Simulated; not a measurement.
## Simulated STM of 1T-BiSeBr, 2 layers, AA

What would an STM show on 1T-BiSeBr, 2 layers, AA at several biases?

Calculated with an electronic-structure code; plane-wave DFT, r2SCAN-D4, built-in PAW, in the first sound run; inputs show where later runs differ.

Report form: the programs' logs are mostly left out.

### 1. Set-up

The cell holds 6 atoms: 2 Br, 2 Bi and 2 Se. Cell: a = 4.220 Å, b = 4.220 Å, c = 49.360 Å, α = 90.0°, β = 90.0°, γ = 120.0°. Vacuum lies along c.

Coordinates:

```cif
data_structure
_symmetry_space_group_name_H-M 'P 1'
_symmetry_Int_Tables_number 1
_cell_length_a 4.2200
_cell_length_b 4.2200
_cell_length_c 49.3603
_cell_angle_alpha 90.000
_cell_angle_beta 90.000
_cell_angle_gamma 120.000
_cell_volume 761.26
loop_
_atom_site_label
_atom_site_type_symbol
_atom_site_fract_x
_atom_site_fract_y
_atom_site_fract_z
_atom_site_occupancy
Br1 Br 0.66667 0.33333 0.40721 1
Bi2 Bi 0.00000 0.00000 0.43894 1
Se3 Se 0.33333 0.66667 0.46809 1
Br4 Br 0.66667 0.33333 0.53191 1
Bi5 Bi 0.00000 0.00000 0.56364 1
Se6 Se 0.33333 0.66667 0.59279 1
```

### 2. Relaxing the slab

The starting cell is a guess, so the in-plane lattice and the atoms are relaxed first, with the slab cut off from its images along the normal.

Input file input.yaml:

```yaml
crystal:
  lattice:
    - [4.22, 0.0, 0.0]
    - [-2.11, 3.654627204, 0.0]
    - [0.0, 0.0, 49.3602558457]
  atoms:
    - { symbol: Br, position: [0.6666666667, 0.3333333333, 0.407210207] }
    - { symbol: Bi, position: [0.0, 0.0, 0.4389425585] }
    - { symbol: Se, position: [0.3333333333, 0.6666666667, 0.4680917375] }
    - { symbol: Br, position: [0.6666666667, 0.3333333333, 0.5319082625] }
    - { symbol: Bi, position: [0.0, 0.0, 0.563640614] }
    - { symbol: Se, position: [0.3333333333, 0.6666666667, 0.592789793] }
  periodic: [true, true, false]
kpoints:
  mp_grid: { grid: [8, 8, 1] }
hamiltonian:
  xc: r2scan
  dispersion: d4
scf:
  occupations: { method: fermi_dirac, width: 0.05 }
  convergence: { dr2_threshold: 1.0e-09 }
relax:
  f_tol: 0.015
  max_steps: 90
  cell: {}
output:
  write_potential: true
  write_density: true
  volumetric_format: npy
```

Run with:

```console
$ dft run input.yaml --threads 4 --pin off --max-ram 6144MiB --backend cpu --events-out ev --progress --plain --runs-dir out
```

Elapsed: 5.2 min, on 4 threads of Arm Neoverse N1, shared host; peak memory 2.5 GiB.

The steps of the relaxation:

| step | energy less that of the first step (eV) | largest force component (eV/Å) | volume (Å³) |
| --- | --- | --- | --- |
| 1 | 0.0000 | 1.5213 | 761.26 |
| 2 | -0.4567 | 0.0980 | 766.06 |
| 3 | -0.5011 | 0.1533 | 743.33 |
| 4 | -0.5106 | 0.0297 | 731.40 |
| 5 | -0.5108 | 0.0022 | 731.57 |
| 6* | -0.5100 | 0.0022 | 731.57 |

Relaxation steps marked * repeat the geometry before them on a plane-wave basis chosen anew for their cell, so energy and pressure can jump there.

The run keeps the 6 symmetry operations that it works with, so distortions that break them were not tested.

| cell as run | before | after | change |
| --- | --- | --- | --- |
| a (Å) | 4.220 | 4.137 | -2.0 % |
| b (Å) | 4.220 | 4.137 | -2.0 % |

The atoms that moved most (Å, along periodic axes as changes of fractional coordinates times the final cell, across vacuum about the mean position):

| atom | dx | dy | dz | length |
| --- | --- | --- | --- | --- |
| Br1 | 0.000 | 0.000 | -0.441 | 0.441 |
| Se6 | 0.000 | 0.000 | 0.360 | 0.360 |
| Bi5 | 0.000 | 0.000 | 0.256 | 0.256 |
| Bi2 | 0.000 | 0.000 | -0.096 | 0.096 |
| Br4 | 0.000 | 0.000 | -0.088 | 0.088 |
| Se3 | 0.000 | 0.000 | 0.009 | 0.009 |

Final coordinates:

```xyz
6
Lattice="4.1369 0.0000 0.0000 -2.0684 3.5826 0.0000 0.0000 0.0000 49.3603" Properties=species:S:1:pos:R:3
Br    2.0684    1.1942   19.6589
Bi    0.0000    0.0000   21.5700
Se    0.0000    2.3884   23.1138
Br    2.0684    1.1942   26.1672
Bi    0.0000    0.0000   28.0779
Se    0.0000    2.3884   29.6205
```

The lattice constant a goes from 4.220 to 4.137 Å.

### 3. Images and spectra

This step: plane-wave DFT, r2SCAN-D4, built-in PAW; Tersoff-Hamann images.

In the Tersoff-Hamann model the current follows the density of the states between the Fermi level and the bias, at the tip's place. That density is a faint tail, so the mesh is dense, empty bands are added and converged tightly, and narrow windows give the spectrum.

The cell differs from the one that the last finished run ended in (c 49.360 → 26.962 Å).

Input file input.yaml:

```yaml
crystal:
  lattice:
    - [4.1368766983, 0.0, 0.0]
    - [-2.0684383492, 3.5826403131, 0.0]
    - [0.0, 0.0, 26.9616396089]
  atoms:
    - { symbol: Br, position: [0.6666666667, 0.3333333333, 0.315262726] }
    - { symbol: Bi, position: [0.0, 0.0, 0.3861470993] }
    - { symbol: Se, position: [0.3333333333, 0.6666666667, 0.4434052283] }
    - { symbol: Br, position: [0.6666666667, 0.3333333333, 0.5566563139] }
    - { symbol: Bi, position: [0.0, 0.0, 0.6275217548] }
    - { symbol: Se, position: [0.3333333333, 0.6666666667, 0.684737274] }
kpoints:
  mp_grid: { grid: [18, 18, 1] }
hamiltonian:
  xc: r2scan
  dispersion: d4
scf:
  occupations: { method: fermi_dirac, width: 0.05 }
  convergence: { dr2_threshold: 1.0e-09 }
  n_extra_bands: 13
efield:
  axis: 3
  dipole_correction: true
  ramp_position: 0.97
  ramp_width: 0.06
output:
  band_densities:
    - { e_range: [-0.8, 0] }
    - { e_range: [-2.0, 0] }
    - { e_range: [-3.0, 0] }
    - { e_range: [0, 0.8] }
    - { e_range: [0, 2.0] }
    - { e_range: [0, 3.0] }
    - { e_range: [-3.0, -2.8] }
    - { e_range: [-2.8, -2.6] }
    - { e_range: [-2.6, -2.4] }
    - { e_range: [-2.4, -2.2] }
    - { e_range: [-2.2, -2.0] }
    - { e_range: [-2.0, -1.8] }
    - { e_range: [-1.8, -1.6] }
    - { e_range: [-1.6, -1.4] }
    - { e_range: [-1.4, -1.2] }
    - { e_range: [-1.2, -1.0] }
    - { e_range: [-1.0, -0.8] }
    - { e_range: [-0.8, -0.6] }
    - { e_range: [-0.6, -0.4] }
    - { e_range: [-0.4, -0.2] }
    - { e_range: [-0.2, 0.0] }
    - { e_range: [0.0, 0.2] }
    - { e_range: [0.2, 0.4] }
    - { e_range: [0.4, 0.6] }
    - { e_range: [0.6, 0.8] }
    - { e_range: [0.8, 1.0] }
    - { e_range: [1.0, 1.2] }
    - { e_range: [1.2, 1.4] }
    - { e_range: [1.4, 1.6] }
    - { e_range: [1.6, 1.8] }
    - { e_range: [1.8, 2.0] }
    - { e_range: [2.0, 2.2] }
    - { e_range: [2.2, 2.4] }
    - { e_range: [2.4, 2.6] }
    - { e_range: [2.6, 2.8] }
    - { e_range: [2.8, 3.0] }
  band_residual_tolerance: 0.0001
  dos: { projected: true, e_range: [-5, 4] }
  write_potential: true
  write_density: true
  volumetric_format: npy
```

The job ended after 2.4 min (4 threads; peak memory 2.1 GiB).

This step gave:

- dipole along the normal: 0.06276 e·Å
- decay constant at -2 V: 1.406 Å⁻¹
- decay constant at -3 V: 1.478 Å⁻¹
- decay constant at +0.8 V: 1.060 Å⁻¹
- decay constant at +2 V: 1.055 Å⁻¹
- decay constant at +3 V: 1.044 Å⁻¹
- step between the vacuum levels: -0.7663 eV

Tip height over the top atom over a1 and a2. Constant current at the density 1.174e-08 e/Å^3, sample bias +0.8 V.

Ten even steps from '0' (3.79 Å) to '9' (4.09 Å):
```
9988654444568899
9886543334568899
8865321123568899
8653210123568888
7542100124578888
6431000134678887
5431111345678876
5432223456778776
5443344567777776
6555556677787776
7666677777887777
8888888887778888
8888888877778888
9999888777778889
9999887666678899
9998876555678899
```
Columns: a1 from 0 to 0.938; rows upwards: a2 from 0 to 0.938.

Tip height over the top atom over a1 and a2. Constant current at the density 1.957e-05 e/Å^3, sample bias +2 V.

Ten even steps from '_' (3.93 Å) to '@' (4.10 Å):
```
____..::==++********++==::..____
__..--==++**######**++==--..____
..::==**##%%%%%%%%##**==::......
::==++##%%@@@@@@%%##++==::......
--++**%%@@@@@@@@%%**++--::....::
==**##%%@@@@@@%%##**==--......--
++**##%%@@@@%%##**++--::....::--
++**##%%%%%%##**++--::......::--
++****####****++--::........::--
==++++**++++==--::..______..::--
--========----::....____....::--
::::--::::::........__........::
................................
______........::::::::::........
______....::------------::....__
______..::--==++++++==--::..____
```
Columns: a1 from 0 to 0.938; rows upwards: a2 from 0 to 0.938.

Tip height over the top atom over a1 and a2. Constant current at the density 2.682e-04 e/Å^3, sample bias -2 V.

Values in Å, 16 rows by 16 columns:
```
2.04 2.13 2.26 2.39 2.49 2.57 2.62 2.65 2.65 2.62 2.57 2.49 2.39 2.26 2.13 2.04
2.13 2.26 2.40 2.52 2.61 2.67 2.71 2.72 2.71 2.67 2.61 2.52 2.40 2.26 2.13 2.08
2.25 2.39 2.52 2.62 2.70 2.75 2.77 2.77 2.75 2.70 2.62 2.52 2.39 2.25 2.14 2.14
2.35 2.49 2.61 2.70 2.76 2.80 2.81 2.80 2.76 2.70 2.61 2.49 2.35 2.21 2.15 2.21
2.44 2.57 2.67 2.75 2.80 2.82 2.82 2.80 2.75 2.67 2.57 2.44 2.30 2.18 2.18 2.30
2.50 2.62 2.71 2.77 2.81 2.82 2.81 2.77 2.71 2.62 2.50 2.36 2.22 2.15 2.22 2.36
2.54 2.65 2.72 2.77 2.80 2.80 2.77 2.72 2.65 2.54 2.41 2.26 2.15 2.15 2.26 2.41
2.56 2.65 2.71 2.75 2.76 2.75 2.71 2.65 2.56 2.44 2.29 2.15 2.08 2.15 2.29 2.44
2.54 2.62 2.67 2.70 2.70 2.67 2.62 2.54 2.44 2.30 2.15 2.03 2.03 2.15 2.30 2.44
2.50 2.57 2.61 2.62 2.61 2.57 2.50 2.41 2.29 2.15 2.02 1.95 2.02 2.15 2.29 2.41
2.44 2.49 2.52 2.52 2.49 2.44 2.36 2.26 2.15 2.03 1.95 1.95 2.03 2.15 2.26 2.36
2.35 2.39 2.40 2.39 2.35 2.30 2.22 2.15 2.08 2.03 2.02 2.03 2.08 2.15 2.22 2.30
2.25 2.26 2.26 2.25 2.21 2.18 2.15 2.15 2.15 2.15 2.15 2.15 2.15 2.15 2.18 2.21
2.13 2.13 2.13 2.14 2.15 2.18 2.22 2.26 2.29 2.30 2.29 2.26 2.22 2.18 2.15 2.14
2.04 2.04 2.08 2.14 2.21 2.30 2.36 2.41 2.44 2.44 2.41 2.36 2.30 2.21 2.14 2.08
2.01 2.04 2.13 2.25 2.35 2.44 2.50 2.54 2.56 2.54 2.50 2.44 2.35 2.25 2.13 2.04
```
Columns: a1 from 0 to 0.938; rows upwards: a2 from 0 to 0.938.

Tip height over the top atom over a1 and a2. Constant current at the density 3.687e-06 e/Å^3, sample bias -2 V.

Values in Å, 16 rows by 16 columns:
```
3.83 3.85 3.90 3.95 4.00 4.04 4.07 4.08 4.08 4.07 4.04 4.00 3.95 3.90 3.85 3.83
3.86 3.90 3.96 4.01 4.06 4.09 4.12 4.12 4.12 4.09 4.06 4.01 3.96 3.90 3.86 3.84
3.90 3.95 4.01 4.07 4.11 4.14 4.15 4.15 4.14 4.11 4.07 4.01 3.95 3.90 3.87 3.87
3.94 4.00 4.06 4.11 4.14 4.16 4.17 4.16 4.14 4.11 4.06 4.00 3.94 3.90 3.88 3.90
3.98 4.04 4.09 4.14 4.16 4.18 4.18 4.16 4.14 4.09 4.04 3.98 3.93 3.90 3.90 3.93
4.01 4.07 4.12 4.15 4.17 4.18 4.17 4.15 4.12 4.07 4.01 3.96 3.92 3.90 3.92 3.96
4.03 4.08 4.12 4.15 4.16 4.16 4.15 4.12 4.08 4.03 3.98 3.93 3.90 3.90 3.93 3.98
4.04 4.08 4.12 4.14 4.14 4.14 4.12 4.08 4.04 3.99 3.94 3.90 3.89 3.90 3.94 3.99
4.03 4.07 4.09 4.11 4.11 4.09 4.07 4.03 3.99 3.94 3.90 3.88 3.88 3.90 3.94 3.99
4.01 4.04 4.06 4.07 4.06 4.04 4.01 3.98 3.94 3.90 3.88 3.87 3.88 3.90 3.94 3.98
3.98 4.00 4.01 4.01 4.00 3.98 3.96 3.93 3.90 3.88 3.87 3.87 3.88 3.90 3.93 3.96
3.94 3.95 3.96 3.95 3.94 3.93 3.92 3.90 3.89 3.88 3.88 3.88 3.89 3.90 3.92 3.93
3.90 3.90 3.90 3.90 3.90 3.90 3.90 3.90 3.90 3.90 3.90 3.90 3.90 3.90 3.90 3.90
3.86 3.85 3.86 3.87 3.88 3.90 3.92 3.93 3.94 3.94 3.94 3.93 3.92 3.90 3.88 3.87
3.83 3.83 3.84 3.87 3.90 3.93 3.96 3.98 3.99 3.99 3.98 3.96 3.93 3.90 3.87 3.84
3.81 3.83 3.86 3.90 3.94 3.98 4.01 4.03 4.04 4.03 4.01 3.98 3.94 3.90 3.86 3.83
```
Columns: a1 from 0 to 0.938; rows upwards: a2 from 0 to 0.938.

Density over a1 and a2. Constant height 4 Å over the top atom, sample bias +0.8 V.

Values in units of 1e-8 e/Å³, 16 rows by 16 columns:
```
1.4 1.4 1.3 1.3 1.2 1.1 1.0 1.0 1.0 1.0 1.1 1.2 1.3 1.3 1.4 1.4
1.4 1.3 1.3 1.2 1.1 1.0 1.0 0.9 1.0 1.0 1.1 1.2 1.3 1.3 1.4 1.4
1.3 1.3 1.2 1.1 1.0 0.9 0.9 0.9 0.9 1.0 1.1 1.2 1.3 1.3 1.4 1.4
1.3 1.2 1.1 1.0 0.9 0.9 0.8 0.9 0.9 1.0 1.1 1.2 1.3 1.3 1.3 1.3
1.2 1.1 1.0 0.9 0.9 0.8 0.8 0.9 0.9 1.0 1.1 1.2 1.3 1.3 1.3 1.3
1.1 1.0 1.0 0.9 0.8 0.8 0.8 0.9 1.0 1.0 1.1 1.2 1.3 1.3 1.3 1.2
1.1 1.0 0.9 0.9 0.9 0.9 0.9 0.9 1.0 1.1 1.2 1.2 1.3 1.3 1.2 1.2
1.1 1.0 1.0 0.9 0.9 0.9 1.0 1.0 1.1 1.1 1.2 1.2 1.3 1.2 1.2 1.1
1.1 1.0 1.0 1.0 1.0 1.0 1.0 1.1 1.1 1.2 1.2 1.3 1.3 1.2 1.2 1.1
1.1 1.1 1.1 1.1 1.1 1.1 1.1 1.2 1.2 1.2 1.3 1.3 1.3 1.2 1.2 1.2
1.2 1.2 1.2 1.2 1.2 1.2 1.2 1.2 1.2 1.3 1.3 1.3 1.3 1.2 1.2 1.2
1.3 1.3 1.3 1.3 1.3 1.3 1.3 1.3 1.3 1.3 1.3 1.3 1.3 1.3 1.3 1.3
1.3 1.3 1.3 1.3 1.3 1.3 1.3 1.3 1.2 1.2 1.2 1.2 1.3 1.3 1.3 1.3
1.4 1.4 1.4 1.4 1.3 1.3 1.3 1.2 1.2 1.2 1.2 1.2 1.3 1.3 1.3 1.4
1.4 1.4 1.4 1.4 1.3 1.3 1.2 1.2 1.1 1.1 1.2 1.2 1.3 1.3 1.4 1.4
1.5 1.4 1.4 1.3 1.3 1.2 1.1 1.1 1.1 1.1 1.1 1.2 1.3 1.3 1.4 1.4
```
Columns: a1 from 0 to 0.938; rows upwards: a2 from 0 to 0.938.

Table of local density of states 4 A over the top atom by energy, zero at the Fermi level of the run, which the smearing sets inside the gap; values in e/(Å³ eV):

| energy (eV) | mean over the cell | over Se (atom 6) | over Bi (atom 5) |
| --- | --- | --- | --- |
| -2.90 | 1.6e-6 | 2.3e-6 | 1.1e-6 |
| -2.70 | 1.1e-5 | 2.0e-5 | 7.4e-6 |
| -2.50 | 4.6e-6 | 7.4e-6 | 3.5e-6 |
| -2.30 | 3.1e-6 | 5.6e-6 | 1.8e-6 |
| -2.10 | 2.7e-6 | 5.2e-6 | 1.3e-6 |
| -1.90 | 2.0e-6 | 3.7e-6 | 8.0e-7 |
| -1.70 | 2.9e-6 | 5.5e-6 | 1.8e-6 |
| -1.50 | 4.4e-6 | 8.1e-6 | 2.4e-6 |
| -1.30 | 8.7e-6 | 1.4e-5 | 6.2e-6 |
| -1.10 | 1.5e-7 | 2.6e-7 | 8.3e-8 |
| -0.90 | 4.2e-7 | 5.8e-7 | 3.4e-7 |
| -0.70 | 0 | 0 | 0 |
| -0.50 | 0 | 0 | 0 |
| -0.30 | 0 | 0 | 0 |
| -0.10 | 0 | 0 | 0 |
| 0.10 | 0 | 0 | 0 |
| 0.30 | 0 | 0 | 0 |
| 0.50 | 0 | 0 | 0 |
| 0.70 | 5.9e-8 | 4.1e-8 | 7.3e-8 |
| 0.90 | 4.9e-7 | 3.8e-7 | 5.8e-7 |
| 1.10 | 1.8e-6 | 1.6e-6 | 1.9e-6 |
| 1.30 | 8.4e-6 | 8.7e-6 | 8.1e-6 |
| 1.50 | 2.8e-5 | 3.5e-5 | 2.4e-5 |
| 1.70 | 2.3e-5 | 3.2e-5 | 1.9e-5 |
| 1.90 | 3.6e-5 | 4.6e-5 | 3.1e-5 |
| 2.10 | 3.1e-5 | 3.6e-5 | 2.7e-5 |
| 2.30 | 3.8e-5 | 4.5e-5 | 2.6e-5 |
| 2.50 | 3.0e-5 | 3.7e-5 | 2.4e-5 |
| 2.70 | 4.5e-5 | 6.9e-5 | 2.6e-5 |
| 2.90 | 4.0e-5 | 4.3e-5 | 4.2e-5 |

States from 0 to 3 eV. Planar mean of the window's density against height over the top atom:

| height over the top atom (Å) | planar mean of the window's density (e/Å³) |
| --- | --- |
| 1.50 | 0.0101 |
| 1.75 | 0.00610 |
| 2.00 | 0.00365 |
| 2.25 | 0.00217 |
| 2.50 | 0.00129 |
| 2.75 | 7.7e-4 |
| 3.00 | 4.6e-4 |
| 3.25 | 2.7e-4 |
| 3.50 | 1.6e-4 |
| 3.75 | 9.5e-5 |
| 4.00 | 5.6e-5 |
| 4.25 | 3.3e-5 |
| 4.50 | 2.0e-5 |
| 4.75 | 1.2e-5 |
| 5.00 | 7.0e-6 |
| 5.25 | 4.2e-6 |
| 5.50 | 2.5e-6 |
| 5.75 | 1.5e-6 |
| 6.00 | 9.1e-7 |
| 6.25 | 5.5e-7 |
| 6.50 | 3.3e-7 |
| 6.75 | 2.0e-7 |
| 7.00 | 1.2e-7 |

Projected DOS per atom over height of the atomic layer and energy from the Fermi level. Layers: Br Bi Se Br Bi Se from below.

Ten even steps from '0' (0.00 states/eV) to '9' (2.79 states/eV), each cell a mean:
```
032000
152021
183173
051173
151052
010051
000010
000000
000000
000000
000000
001000
214001
103215
809203
704607
501918
411301
633411
322632
222422
232221
```
Columns: height of the atomic layer (Å) from 8.5 to 18.5 (not evenly spaced); rows upwards: energy from the Fermi level (eV) from -4.97 to 3.92.

Band density in the ca plane at fractional y = 0.000, with atoms of Bi within 0.2 Å of it.

Values in Å⁻³, 6 rows by 16 columns, each cell a mean:
```
0.000 0.000 0.000 0.000 0.000 0.000 0.002 0.011 0.050 0.022 0.007 0.005 0.001 0.002 0.036 0.023
0.000 0.000 0.000 0.000 0.000 0.001 0.010 0.013 0.022 0.019 0.030 0.016 0.003 0.008 0.009 0.018
0.000 0.000 0.000 0.000 0.000 0.002 0.025 0.041 0.008 0.022 0.063 0.032 0.006 0.025 0.013 0.005
0.000 0.000 0.000 0.000 0.000 0.002 0.022 0.033 0.007 0.020 0.056 0.028 0.006 0.020 0.010 0.005
0.000 0.000 0.000 0.000 0.000 0.001 0.007 0.009 0.035 0.021 0.021 0.012 0.003 0.005 0.014 0.028
0.000 0.000 0.000 0.000 0.000 0.000 0.001 0.013 0.042 0.023 0.005 0.004 0.001 0.002 0.042 0.010
```
Columns run along c (16.0 Å, from fractional 0.05 to 0.65 of the cell), rows up along a (4.1 Å). Atoms in or near the plane, at fractional coordinates: Bi at (0.39, 0.00), Bi at (0.63, 0.00).

(Part 1 of 2 ends here.)

[Logs are printed without paths, hosts, clocks, repeated set-up lines and the standing remarks that a program may print on its own settings, such as how far it seeks lower states.]

[Hosts, paths, dates, database ids (printed as entryN), source tags and the programs' standing remarks are cut or masked in the printed files.]
